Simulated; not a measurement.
```
CsSnI3 (model cell, started as cubic perovskite with Sn in the octahedra): the c
1.0
     6.28059    0.00000    0.00000
     0.00000    6.28059    0.00000
     0.00000    0.00000    6.28059
Cs Sn I
1 1 3
Direct
  0.00000 0.00000 0.00000
  0.50000 0.50000 0.50000
  0.50000 0.50000 0.00000
  0.50000 0.00000 0.50000
  0.00000 0.50000 0.50000
# method: DFT PBE, scalar-relativistic, plane waves, PAW; PAW set soft_1
# program: unnamed code
# settings of one run: cutoff 420 eV, 12×12×12 k-mesh, fixed occupations, PAW set soft 1
# cost: 4 runs, 41 s in all on 8 threads of Arm Neoverse V2, shared host (the runs of this entry)
# notes: The structure was built from a prototype and need not be the compound’s stable phase. Spin-orbit coupling is left out, which can matter for the heavy elements here. The starting cell was built on a prototype and not taken from a measurement, so the phase need not exist.
# space group after relaxation (within 0.01 Å): Pm-3m
# lattice constant a: 6.281 Å
# lattice constant b: 6.281 Å
# lattice constant c: 6.281 Å
# volume per atom: 49.5 Å³
# gap on the k-mesh: 0.472 eV
```

[Logs are printed without paths, hosts, clocks, repeated set-up lines and the standing remarks that a program may print on its own settings, such as how far it seeks lower states.]

[Hosts, paths, dates, database ids (printed as entryN), source tags and the programs' standing remarks are cut or masked in the printed files.]
